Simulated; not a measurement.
System: BN (honeycomb monolayer).

The cell holds 2 atoms: 1 B and 1 N. Cell: a = 2.511 Å, b = 2.511 Å, c = 23.200 Å, α = 90.0°, β = 90.0°, γ = 120.0°. Vacuum lies along c.

```xyz
2
Lattice="2.5114 0.0000 0.0000 -1.2557 2.1749 0.0000 0.0000 0.0000 23.2000" Properties=species:S:1:pos:R:3
B     0.0000    1.4499   11.6000
N     1.2557    0.7250   11.6000
```

The structure was relaxed with PBE. The runs that relaxed it are not among those shown.

Gaps computed with an electronic-structure code without a self-energy: PBE 4.66 eV and r2SCAN 5.28 eV.

What gap should G0W0 on PBE give (12×12×1 mesh, 331 empty bands, screening to 110 eV, PAW set soft_1 files)?

About 6.58 eV: on its mesh the run moves the gap from 4.66 eV by +1.92 eV. A band edge moves to another state on the way. Among the scalar-relativistic levels given, r2SCAN is nearest (−1.30 eV). Bands and cutoff are finite, so the gap is not at the basis limit. The miss can reach some tenths of an eV and take either sign; the mesh is an error of its own. The mesh in the plane is coarse for a sheet; gap and any exciton binding can still move on denser ones.

Measured cost of this study's runs, whether or not they are used above (BN, 2 atoms), all on 1 × NVIDIA H100 80GB HBM3 (shared by up to 6 runs) with 3 threads of AMD EPYC 7R13 (Zen 3), shared host:

| run | level | k-mesh | cutoff | empty bands | screening cutoff | frequencies | runs | wall time |
| --- | --- | --- | --- | --- | --- | --- | --- | --- |
| SCF and bands | PBE | 9×9×1 | 420 eV | – | – | – | 1 | 4.8 s |
| G0W0 | PBE | 3×3×1 to 18×18×1 | 420 eV | 54 to 609 | 33 eV to 165 eV | contour deformation; plasmon pole | 9 | 7.2 s to 1.7 min each |
| SCF and bands | HSE06 | 9×9×1 | 420 eV | – | – | – | 1 | 15 s |
| SCF and bands | r2SCAN | 12×12×1 | 500 eV | – | – | – | 1 | 4.8 s |
| G0W0 | HSE06 | 12×12×1 | 420 eV | 154 | 66 eV | contour deformation | 1 | 47 s |
| G0W0 (altered settings) | PBE | 6×6×1 to 9×9×1 | 420 eV | 2 to 106 | 66 eV to 80 eV | contour deformation | 2 | 8.7 to 8.9 s each |
| SCF and optical response | PBE | 24×24×1 | 420 eV | – | – | – | 1 | 12 s |
| SCF and bands | PBE0 | 9×9×1 | 420 eV | – | – | – | 1 | 14 s |

[Paths, hosts, dates, memory and timing lines, banners, echoed tables and standing remarks are left out of the program output.]

[Logs are printed without paths, hosts, clocks, repeated set-up lines and the standing remarks that a program may print on its own settings, such as how far it seeks lower states.]

[Runs of the session that timed out or met a known fault of the program may be left out.]

[Cells called generated may have been cut or substituted from an entry of the Crystallography Open Database or the Materials Project.]

[Hosts, paths, dates, database ids (printed as entryN), source tags and the programs' standing remarks are cut or masked in the printed files.]
